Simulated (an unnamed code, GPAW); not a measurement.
# naphthalene-2,7-dithiol between two Pt chains: relaxation, then transmission at several levels

Aim: the conductance of naphthalene-2,7-dithiol between two Pt chains after relaxation, and whether geometry, basis or functional moves it most.

Program: GPAW 26.7.0 and the unnamed code. Level of theory: unnamed-code plane waves; relaxation of the junction with the lead ends held, in the first sound run; inputs show where later runs differ. Results are calculated unless marked as measured.

## (1) Starting point

The cell holds 34 atoms: 16 Pt, 2 S, 6 H and 10 C. Cell: a = 18.147 Å, b = 9.606 Å, c = 43.867 Å, α = 90.0°, β = 90.0°, γ = 90.0°. Regions: left lead, 8 atoms (8 Pt); channel, 18 atoms (2 S, 6 H and 10 C); right lead, 8 atoms (8 Pt). Vacuum lies along a and b. The structure is stacked along c, and the current runs across the ab planes.

## (2) Relaxation

Transmission follows bond lengths closely, so the atoms between the held lead ends are relaxed first, from a slightly shaken start that lets symmetry break.

input.yaml reads:

```yaml
crystal:
  lattice:
    - [18.1466381206, 0.0, 0.0]
    - [0.0, 9.6062663766, 0.0]
    - [0.0, 0.0, 43.867375686]
  atoms:
    - { symbol: Pt, position: [0.5, 0.5, 0.027355181] }
    - { symbol: Pt, position: [0.5, 0.5, 0.0820655429] }
    - { symbol: Pt, position: [0.5, 0.5, 0.1367759048] }
    - { symbol: Pt, position: [0.5, 0.5, 0.1914862667] }
    - { symbol: Pt, position: [0.5, 0.5, 0.2461966286] }
    - { symbol: Pt, position: [0.5, 0.5, 0.3009069905] }
    - { symbol: Pt, position: [0.4999339966, 0.4960721367, 0.3573776742] }
    - { symbol: Pt, position: [0.5007965078, 0.5020097713, 0.4101855176] }
    - { symbol: S, position: [0.5974834971, 0.3399054463, 0.4092155552] }
    - { symbol: H, position: [0.752156089, 0.3404746332, 0.423569543] }
    - { symbol: C, position: [0.6454512805, 0.337513327, 0.4437919275] }
    - { symbol: C, position: [0.7208236508, 0.3399812919, 0.4442946881] }
    - { symbol: H, position: [0.8223434323, 0.3359548589, 0.4721193747] }
    - { symbol: H, position: [0.547405397, 0.336544238, 0.47264937] }
    - { symbol: C, position: [0.6075573207, 0.3418003002, 0.4727901867] }
    - { symbol: C, position: [0.7617792569, 0.33764313, 0.4722460963] }
    - { symbol: C, position: [0.7247602077, 0.3374808867, 0.5003731889] }
    - { symbol: C, position: [0.6448834951, 0.3379505482, 0.4996158057] }
    - { symbol: C, position: [0.7591743408, 0.3383383812, 0.5281400625] }
    - { symbol: C, position: [0.6040399949, 0.3380837185, 0.5280977716] }
    - { symbol: H, position: [0.5467035424, 0.3406237486, 0.5275105622] }
    - { symbol: H, position: [0.822060164, 0.3411981597, 0.528632953] }
    - { symbol: C, position: [0.7212482496, 0.3445388496, 0.5552838717] }
    - { symbol: C, position: [0.6464531086, 0.3366740127, 0.5551128079] }
    - { symbol: H, position: [0.7537641607, 0.3341820627, 0.5770514662] }
    - { symbol: S, position: [0.6002124177, 0.334390247, 0.5907038198] }
    - { symbol: Pt, position: [0.5013438427, 0.4988222912, 0.5902098033] }
    - { symbol: Pt, position: [0.5002306059, 0.4946974574, 0.6426042362] }
    - { symbol: Pt, position: [0.5, 0.5, 0.6990930095] }
    - { symbol: Pt, position: [0.5, 0.5, 0.7538033714] }
    - { symbol: Pt, position: [0.5, 0.5, 0.8085137333] }
    - { symbol: Pt, position: [0.5, 0.5, 0.8632240952] }
    - { symbol: Pt, position: [0.5, 0.5, 0.9179344571] }
    - { symbol: Pt, position: [0.5, 0.5, 0.972644819] }
kpoints:
  mp_grid: { grid: [1, 1, 2] }
hamiltonian:
  xc: pbe
scf:
  occupations: { method: fermi_dirac, width: 0.1 }
relax:
  f_tol: 0.03
  max_steps: 80
  constraints: [{ sites: [0, 1, 2, 3, 4, 5, 28, 29, 30, 31, 32, 33] }]
```

On the command line:

```bash
dft run input.yaml --threads 4 --pin off --max-ram 8192MiB --backend cpu --events-out ev --progress --plain --runs-dir out
```

Numbers of over 12 decimals in the logs are rounded to 6 here.

Output:

```text
Engine: dft, aarch64-unknown-linux-gnu
Pseudopotentials: kind: paw
Pseudopotential: Pt, paw, valence charge 18, recommended cutoff 420 eV (normal), Pt.paw
Pseudopotential: S, paw, valence charge 6, recommended cutoff 420 eV (normal), S.paw
Pseudopotential: H, paw, valence charge 1, recommended cutoff 420 eV (normal), H.paw
Pseudopotential: C, paw, valence charge 4, recommended cutoff 420 eV (normal), C.paw
Functional definition: PBE
  parameter kappa = 0.804
  parameter beta = 0.066725
  exchange = pbe_x(kappa = kappa, mu = beta*pi^2/3)
  correlation = pbe_c(beta = beta)
Crystal: 34 atoms, lattice volume = 7647.024 Å³
Basis set: ecut = 420 eV, 149387 PW (Γ), exchange–correlation on 250×144×600 points (8 copies of the dense FFT grid, shifted against one another)
Bands: 208, of which v1, the nominal top of the filled ones, is band 173 counted from 1 (172 counted from 0)
Symmetry: 1 space group operations
Space group: P1 (ITA 1), of the structure as read, at distance tolerance 2.0e-4 Å
k-points: 2
Non-local potential: Pt, projectors of the file, l = 0: 3, l = 1: 2, l = 2: 2, l = 3: 1
Non-local potential: S, projectors of the file, l = 0: 2, l = 1: 2, l = 2: 2
Non-local potential: H, projectors of the file, l = 0: 2, l = 1: 1
Non-local potential: C, projectors of the file, l = 0: 2, l = 1: 2, l = 2: 1
PAW form: soft (Blöchl's): semilocal exchange-correlation on the pseudo side does not see the compensation charge
PAW one-centre angular grid: Pt, 590 points (default); XC on 64 Gauss nodes
PAW one-centre angular grid: S, 110 points (default); XC on 64 Gauss nodes
PAW one-centre angular grid: H, 110 points (default); XC on 64 Gauss nodes
PAW one-centre angular grid: C, 110 points (default); XC on 64 Gauss nodes
Initial density: superposition of atomic densities (neutral atoms: chi_scale 0, normalization atom), corrected by the library's trained network
Initial wavefunctions: pseudopotential atomic-orbital guess
Functional: x = pbe(κ = 0.804, μ = 0.219515), c = pbe(β = 0.066725)
SCF iter   1: F=—  HF=-204736.091953 eV  |F-HF|=—  |Δ(HF+E_count)|=         —  Δρ=1.34e-2  dr2=1.52e2  ethr=1.77e-3  ⟨swp⟩=20.0  Hψ=2011  notcnv=2
preconditioner: auto → LDOS  [metal: Δε(μ)=0.009 eV  Ē_g=5.983 eV  σ=0.100 eV  W_gap=0.02  n_scr=570 (ndim 8)  ℏωp=6.2 eV  f_vac=0.855  D(μ)=33.80/eV (n_scr^D=94)  β→1.0]
SCF iter   2: F=—  HF=-204733.919777 eV  |F-HF|=—  |Δ(HF+E_count)|=    2.17e0  Δρ=7.34e-3  dr2=1.15e1  ethr=1.77e-3  ⟨swp⟩=7.0  Hψ=943  notcnv=0  defer=13
SCF iter   3: F=—  HF=-204733.858816 eV  |F-HF|=—  |Δ(HF+E_count)|=   6.10e-2  Δρ=2.04e-3  dr2=1.47e0  ethr=1.77e-3  ⟨swp⟩=6.0  Hψ=867  notcnv=0  defer=4
iter 4 solved again at ethr=4.23e-5 eV; its pass at ethr=4.24e-4 eV (dr2=1.46e-1 eV) is discarded
SCF iter   4: F=—  HF=-204733.831891 eV  |F-HF|=—  |Δ(HF+E_count)|=   2.69e-2  Δρ=8.41e-4  dr2=1.46e-1  ethr=4.23e-5  ⟨swp⟩=4.5  Hψ=1687  notcnv=0  defer=6
SCF iter   5: F=—  HF=-204733.828904 eV  |F-HF|=—  |Δ(HF+E_count)|=   2.99e-3  Δρ=3.98e-4  dr2=2.69e-2  ethr=4.21e-5  ⟨swp⟩=4.0  Hψ=845  notcnv=0  defer=4
SCF iter   6: F=—  HF=-204733.827947 eV  |F-HF|=—  |Δ(HF+E_count)|=   9.57e-4  Δρ=2.03e-4  dr2=1.03e-2  ethr=7.77e-6  ⟨swp⟩=5.0  Hψ=840  notcnv=0  defer=2
SCF iter   7: F=—  HF=-204733.828661 eV  |F-HF|=—  |Δ(HF+E_count)|=   7.14e-4  Δρ=9.79e-5  dr2=2.07e-3  ethr=2.98e-6  ⟨swp⟩=4.0  Hψ=793  notcnv=0  defer=2
SCF iter   8: F=—  HF=-204733.828838 eV  |F-HF|=—  |Δ(HF+E_count)|=   1.76e-4  Δρ=3.97e-5  dr2=2.72e-4  ethr=5.98e-7  ⟨swp⟩=3.5  Hψ=800  notcnv=0  defer=1
SCF iter   9: F=—  HF=-204733.828924 eV  |F-HF|=—  |Δ(HF+E_count)|=   8.65e-5  Δρ=1.46e-5  dr2=2.73e-5  ethr=7.86e-8  ⟨swp⟩=3.0  Hψ=847  notcnv=0
SCF iter  10: F=-204733.828949 eV  HF=-204733.828943 eV  |F-HF|=5.58e-6  |Δ(HF+E_count)|=   1.93e-5  Δρ=6.59e-6  dr2=6.94e-6  ethr=7.88e-9  ⟨swp⟩=4.0  Hψ=929  notcnv=0
SCF 1 converged in 10 iterations: F = -204733.828949 eV  dr2 = 6.94e-6
  Residual-converged pass: ⟨swp⟩=3.0  Hψ=851  notcnv=0  max |occ|·‖R‖ = 8.3e-5 eV (tolerance 1.0e-4 eV)  dr2=7.10e-6  dr2_onsite=1.61e-7  max |Δocc| = 8.2e-9
  greatest PAW one-centre occupation: 1.000 electrons in one spin orbital (limit 2), on the Pt atom at site 5 (counted from 0), in its partial waves of l = 0
relax step   1: F+E_penalty+E_count = -204733.82894903 eV  Δ(F+E_penalty+E_count) = +0.000e0 eV  max|allowed force component| = 3.833e0 eV/Å  Δτ_max = 0.0000 Å  (10 SCF iters, dr2 threshold 2.25e-5 eV, accepted)
Initial density: handed on by an earlier stage of this run
Initial wavefunctions: those handed on with the density
iter 1 solved again at ethr=1.46e-3 eV; its pass at ethr=1.00e-1 eV (dr2=5.04e0 eV) is discarded
SCF iter   1: F=—  HF=-204735.495796 eV  |F-HF|=—  |Δ(HF+E_count)|=         —  Δρ=6.17e-3  dr2=5.01e0  ethr=1.46e-3  ⟨swp⟩=5.5  Hψ=1666  notcnv=0
preconditioner: auto → LDOS  [metal: Δε(μ)=0.122 eV  Ē_g=6.013 eV  σ=0.100 eV  W_gap=0.29  n_scr=570 (ndim 8)  ℏωp=6.2 eV  f_vac=0.857  D(μ)=30.60/eV (n_scr^D=80)  β→1.0]
SCF iter   2: F=—  HF=-204735.286253 eV  |F-HF|=—  |Δ(HF+E_count)|=   2.10e-1  Δρ=2.56e-3  dr2=6.86e-1  ethr=1.45e-3  ⟨swp⟩=3.5  Hψ=890  notcnv=0  defer=1
SCF iter   3: F=—  HF=-204735.202678 eV  |F-HF|=—  |Δ(HF+E_count)|=   8.36e-2  Δρ=9.37e-4  dr2=1.51e-1  ethr=1.98e-4  ⟨swp⟩=5.5  Hψ=1094  notcnv=0  defer=4
iter 4 solved again at ethr=3.14e-6 eV; its pass at ethr=4.38e-5 eV (dr2=1.09e-2 eV) is discarded
SCF iter   4: F=—  HF=-204735.173073 eV  |F-HF|=—  |Δ(HF+E_count)|=   2.96e-2  Δρ=2.26e-4  dr2=1.07e-2  ethr=3.14e-6  ⟨swp⟩=2.0  Hψ=1683  notcnv=0
SCF iter   5: F=—  HF=-204735.173927 eV  |F-HF|=—  |Δ(HF+E_count)|=   8.54e-4  Δρ=8.99e-5  dr2=1.42e-3  ethr=3.08e-6  ⟨swp⟩=3.5  Hψ=824  notcnv=0  defer=1
SCF iter   6: F=—  HF=-204735.174282 eV  |F-HF|=—  |Δ(HF+E_count)|=   3.55e-4  Δρ=4.52e-5  dr2=3.28e-4  ethr=4.11e-7  ⟨swp⟩=3.5  Hψ=830  notcnv=0  defer=1
SCF iter   7: F=-204735.174375 eV  HF=-204735.174352 eV  |F-HF|=2.32e-5  |Δ(HF+E_count)|=   7.03e-5  Δρ=2.09e-5  dr2=6.10e-5  ethr=9.48e-8  ⟨swp⟩=3.0  Hψ=803  notcnv=0
SCF 2 converged in 7 iterations: F = -204735.174375 eV  dr2 = 6.10e-5
  Residual-converged pass: ⟨swp⟩=3.0  Hψ=905  notcnv=0  max |occ|·‖R‖ = 1.6e-4 eV (tolerance 2.1e-4 eV)  dr2=5.82e-5  dr2_onsite=1.12e-6  max |Δocc| = 7.5e-8
  greatest PAW one-centre occupation: 1.000 electrons in one spin orbital (limit 2), on the Pt atom at site 28 (counted from 0), in its partial waves of l = 0
relax step   2: F+E_penalty+E_count = -204735.17437518 eV  Δ(F+E_penalty+E_count) = -1.345e0 eV  max|allowed force component| = 1.688e0 eV/Å  Δτ_max = 0.1988 Å  (7 SCF iters, dr2 threshold 1.00e-4 eV, accepted)
[...]
SCF iter   1: F=—  HF=-204737.286264 eV  |F-HF|=—  |Δ(HF+E_count)|=         —  Δρ=3.45e-3  dr2=5.34e-1  ethr=1.55e-3  ⟨swp⟩=5.0  Hψ=922  notcnv=0
preconditioner: auto → LDOS  [metal: Δε(μ)=0.148 eV  Ē_g=6.016 eV  σ=0.100 eV  W_gap=0.34  n_scr=570 (ndim 8)  ℏωp=6.2 eV  f_vac=0.857  D(μ)=32.52/eV (n_scr^D=94)  β→1.0]
SCF iter   2: F=—  HF=-204737.220984 eV  |F-HF|=—  |Δ(HF+E_count)|=   6.53e-2  Δρ=1.34e-3  dr2=2.33e-1  ethr=1.54e-4  ⟨swp⟩=6.0  Hψ=1009  notcnv=0
iter 3 solved again at ethr=9.56e-7 eV; its pass at ethr=6.74e-5 eV (dr2=3.31e-3 eV) is discarded
SCF iter   3: F=—  HF=-204737.132294 eV  |F-HF|=—  |Δ(HF+E_count)|=   8.87e-2  Δρ=2.38e-4  dr2=4.12e-3  ethr=9.56e-7  ⟨swp⟩=5.0  Hψ=1811  notcnv=0
eigensolver tolerance schedule calibrated: the retry pair's looser diagonalisation under-reported the residual by θ = 0.20 (0.11/decade); ethr = c·dr2/N_el runs at the constant in force after the calibration composes with the one it found (an armed cap, an earlier calibration), c = 8.8e-2
SCF iter   4: F=—  HF=-204737.131934 eV  |F-HF|=—  |Δ(HF+E_count)|=   3.60e-4  Δρ=9.50e-5  dr2=1.11e-3  ethr=9.56e-7  ⟨swp⟩=4.0  Hψ=949  notcnv=0
SCF iter   5: F=—  HF=-204737.131714 eV  |F-HF|=—  |Δ(HF+E_count)|=   2.20e-4  Δρ=2.22e-5  dr2=6.62e-5  ethr=2.81e-7  ⟨swp⟩=4.0  Hψ=866  notcnv=0
SCF iter   6: F=—  HF=-204737.131760 eV  |F-HF|=—  |Δ(HF+E_count)|=   4.63e-5  Δρ=1.26e-5  dr2=2.32e-5  ethr=1.68e-8  ⟨swp⟩=3.5  Hψ=841  notcnv=0
SCF iter   7: F=—  HF=-204737.131796 eV  |F-HF|=—  |Δ(HF+E_count)|=   3.58e-5  Δρ=6.26e-6  dr2=6.15e-6  ethr=5.89e-9  ⟨swp⟩=3.0  Hψ=804  notcnv=0
SCF iter   8: F=—  HF=-204737.131808 eV  |F-HF|=—  |Δ(HF+E_count)|=   1.18e-5  Δρ=2.74e-6  dr2=9.59e-7  ethr=1.56e-9  ⟨swp⟩=3.0  Hψ=840  notcnv=0
SCF iter   9: F=—  HF=-204737.131811 eV  |F-HF|=—  |Δ(HF+E_count)|=   2.72e-6  Δρ=9.20e-7  dr2=1.37e-7  ethr=2.44e-10  ⟨swp⟩=3.0  Hψ=904  notcnv=0
SCF iter  10: F=-204737.131811 eV  HF=-204737.131811 eV  |F-HF|=3.06e-7  |Δ(HF+E_count)|=   5.40e-7  Δρ=5.03e-7  dr2=4.15e-8  ethr=3.49e-11  ⟨swp⟩=3.0  Hψ=873  notcnv=0
smearing: bands 172 to 173 share 1.632 electrons (they would hold 2.000 with every lower band full and every higher one empty; bands counted from 0; each is filled to between 0.3942 and 0.4211 of a full level; at each k-point the levels lie within 5.7e-3 eV, against a smearing width of 0.1000 eV). The entropy term TS of this state is 1.0782 eV
SCF 72 converged in 10 iterations: F = -204737.131811 eV  dr2 = 4.15e-8
  Residual-converged pass: ⟨swp⟩=3.0  Hψ=825  notcnv=0  max |occ|·‖R‖ = 4.8e-6 eV (tolerance 6.7e-6 eV)  dr2=4.16e-8  dr2_onsite=8.78e-10  max |Δocc| = 3.0e-11
relax step  72: F+E_penalty+E_count = -204737.13181140 eV  Δ(F+E_penalty+E_count) = -4.862e-4 eV  max|allowed force component| = 2.181e-2 eV/Å  Δτ_max = 0.1505 Å  (10 SCF iters, accepted)
SCF converged after 10 iterations
Free energy (F): -204737.131811 eV
Harris-Foulkes:  -204737.131811 eV  (|F-HF|=3.06e-7)
Internal energy: -204736.053572 eV  (E = F + TS)
E sigma→0 (E₀):  -204736.592692 eV
Entropy (-TS):   -1.078239 eV (-31.713 meV/atom)
Fermi energy:    -4.587690 eV
--- Per-component energies (eV) ---
  E_band       = -10407.118802
  E_kinetic    = 11376.618386
  E_local      = -143484.697883  (includes V_loc(G=0)·N_el)
  E_nonlocal   = 3570.997411
  E_hartree    = 64240.813630
  E_xc         = -4866.328285
  E_vxc        = -5610.501902  (∫ρ·V_xc dr)
  E_paw        = -153481.356037  (= ΣΔE_a)
  E_vpaw       = -4741.154287  (= ΣTr[D̂ρ^β])
  E_aug_tail   = -0.004995  (compensation charges beyond the density's cutoff)
  E_ewald      = 17907.904201
  E_smearing   = -1.078239  (= −TS)
  E_closure    = 0.000000  (closes the sum)
  Σ components = -204737.131811   (vs F -204737.131811, Δ=0.00e0)
--- Forces (eV/Å), atoms counted from 1 ---
  atom   1  Pt     0.00439496    -0.00733048    -0.02860644
  atom   2  Pt    -0.02782384     0.02443771     0.02315767
  atom   3  Pt    -0.02718325     0.01859658     0.04263083
  atom   4  Pt     0.03715674    -0.01604576     0.11171965
  atom   5  Pt     0.11886225    -0.08052865    -0.33941517
  atom   6  Pt    -0.10437114     0.05922629    -0.47355631
  atom   7  Pt     0.00132302     0.00242958     0.00027797
  atom   8  Pt    -0.00049293    -0.00205507    -0.00842818
  atom   9  S     -0.01276333     0.01163502     0.01168734
  atom  10  H      0.00469740    -0.00457847     0.00216262
  atom  11  C     -0.01262438     0.01878198     0.00421700
  atom  12  C      0.01260404    -0.01414326     0.00351797
  atom  13  H      0.02180749    -0.02005729    -0.00224300
  atom  14  H     -0.02139871     0.01814264     0.00114700
  atom  15  C      0.00296013    -0.00664972     0.00137138
  atom  16  C      0.00028108    -0.00090679    -0.00235255
  atom  17  C      0.01268787    -0.01146133     0.00021131
  atom  18  C     -0.01257099     0.00955840    -0.00098571
  atom  19  C     -0.00048195     0.00007608    -0.00005969
  atom  20  C      0.00247086    -0.00146745    -0.00029728
  atom  21  H     -0.02056568     0.01785711     0.00067410
  atom  22  H      0.02140058    -0.02020197     0.00035241
  atom  23  C      0.01347231    -0.01140514    -0.00521412
  atom  24  C     -0.01311453     0.01175069     0.00397580
  atom  25  H      0.00638998    -0.00600525    -0.00345374
  atom  26  S     -0.01315348     0.00929217    -0.01043442
  atom  27  Pt     0.00671213    -0.00106074     0.00175487
  atom  28  Pt    -0.00338555     0.00252728     0.00158830
  atom  29  Pt    -0.10181121     0.06145157     0.47370296
  atom  30  Pt     0.11702670    -0.08283208     0.33968971
  atom  31  Pt     0.03646211    -0.01682724    -0.11174902
  atom  32  Pt    -0.02702203     0.01906252    -0.04250561
  atom  33  Pt    -0.02679023     0.02536165    -0.02312023
  atom  34  Pt     0.00489031    -0.00666116     0.02855880
  max |Σ_I F_I| component: 4.68e-5 eV/Å
--- Relaxed structure (72 steps of the walk, 71 accepted, 0 SCFs on fresh bases) ---
  F+E_penalty+E_count = -204737.13181140 eV   max|allowed force component| = 2.181e-2 eV/Å
  atoms:
    - { symbol: Pt, position: [0.5, 0.5, 0.027355] }
    - { symbol: Pt, position: [0.5, 0.5, 0.082066] }
    - { symbol: Pt, position: [0.5, 0.5, 0.1367759048] }
    - { symbol: Pt, position: [0.5, 0.5, 0.191486] }
    - { symbol: Pt, position: [0.5, 0.5, 0.246197] }
    - { symbol: Pt, position: [0.5, 0.5, 0.300907] }
    - { symbol: Pt, position: [0.590018, 0.391383, 0.332224] }
    - { symbol: Pt, position: [0.559088, 0.223584, 0.370296] }
    - { symbol: S, position: [0.609948, 0.148488, 0.411209] }
    - { symbol: H, position: [0.492886, 0.359613, 0.422615] }
    - { symbol: C, position: [0.574198, 0.227268, 0.444359] }
    - { symbol: C, position: [0.515287, 0.325238, 0.444411] }
    - { symbol: H, position: [0.442677, 0.449992, 0.471489] }
    - { symbol: H, position: [0.650748, 0.109852, 0.471846] }
    - { symbol: C, position: [0.604870, 0.183478, 0.471861] }
    - { symbol: C, position: [0.487734, 0.374623, 0.471568] }
    - { symbol: C, position: [0.515969, 0.328127, 0.499970] }
    - { symbol: C, position: [0.575912, 0.230352, 0.500029] }
    - { symbol: C, position: [0.487032, 0.373835, 0.528316] }
    - { symbol: C, position: [0.604139, 0.182599, 0.528252] }
    - { symbol: H, position: [0.649989, 0.108919, 0.528357] }
    - { symbol: H, position: [0.441980, 0.449215, 0.528311] }
    - { symbol: C, position: [0.513907, 0.323685, 0.555519] }
    - { symbol: C, position: [0.572803, 0.225693, 0.555679] }
    - { symbol: H, position: [0.490973, 0.357479, 0.577265] }
    - { symbol: S, position: [0.607605, 0.145778, 0.588871] }
    - { symbol: Pt, position: [0.556741, 0.221475, 0.629731] }
    - { symbol: Pt, position: [0.589029, 0.388351, 0.667806] }
    - { symbol: Pt, position: [0.5, 0.5, 0.699093] }
    - { symbol: Pt, position: [0.5, 0.5, 0.753803] }
    - { symbol: Pt, position: [0.5, 0.5, 0.8085137333] }
    - { symbol: Pt, position: [0.5, 0.5, 0.863224] }
    - { symbol: Pt, position: [0.5, 0.5, 0.917934] }
    - { symbol: Pt, position: [0.5, 0.5, 0.972645] }
```

Elapsed: 3.7 h, on 4 threads of Arm Neoverse N1, shared host; peak memory 7.5 GiB; 14 h of CPU time.

The steps of the relaxation (22 of 72):

```
step  energy less that of the first step (eV)  largest force component (eV/Å)
   1                                   0.0000                          3.8335
   4                                  -1.7033                          0.2445
   8                                  -2.1105                          0.3821
  11                                  -2.3661                          0.1762
  15                                  -2.5923                          0.1220
  18                                  -2.7447                          0.1077
  21                                  -2.8704                          0.1462
  25                                  -2.9797                          0.1578
  28                                  -3.0121                          0.0675
  31                                  -3.0466                          0.1501
  35                                  -3.0760                          0.0734
  38                                  -3.1043                          0.2346
  42                                  -3.1555                          0.0772
  45                                  -3.1913                          0.1426
  48                                  -3.2200                          0.1034
  52                                  -3.2453                          0.2149
  55                                  -3.2634                          0.2220
  58                                  -3.2807                          0.1473
  62                                  -3.2938                          0.1060
  65                                  -3.2987                          0.0587
  69                                  -3.3017                          0.0288
  72                                  -3.3029                          0.0218
```

Relaxation step 32 was tried and not accepted.

The atoms that moved most (Å):

```
atom      dx      dy      dz  length
 H13  -6.890   1.095  -0.028   6.976
 H22  -6.897   1.038  -0.014   6.975
 C16  -4.973   0.355  -0.030   4.986
 C19  -4.938   0.341   0.008   4.950
 H25  -4.769   0.224   0.009   4.774
 H10  -4.705   0.184  -0.042   4.709
 C17  -3.789  -0.090  -0.018   3.790
 C23  -3.763  -0.200   0.010   3.768
```

This step gave:

| Quantity | Value |
| --- | --- |
| free energy | -204737.1318 eV |
| smearing term TS | 1.078 eV |
| symmetry operations | 1 |

The relaxation lowered the energy of the cell by 3.30 eV.

[end of part 1 of 4]

[Logs are printed without paths, hosts, clocks, repeated set-up lines and the standing remarks that a program may print on its own settings, such as how far it seeks lower states.]

[Hosts, paths, dates, database ids (printed as entryN), source tags and the programs' standing remarks are cut or masked in the printed files.]
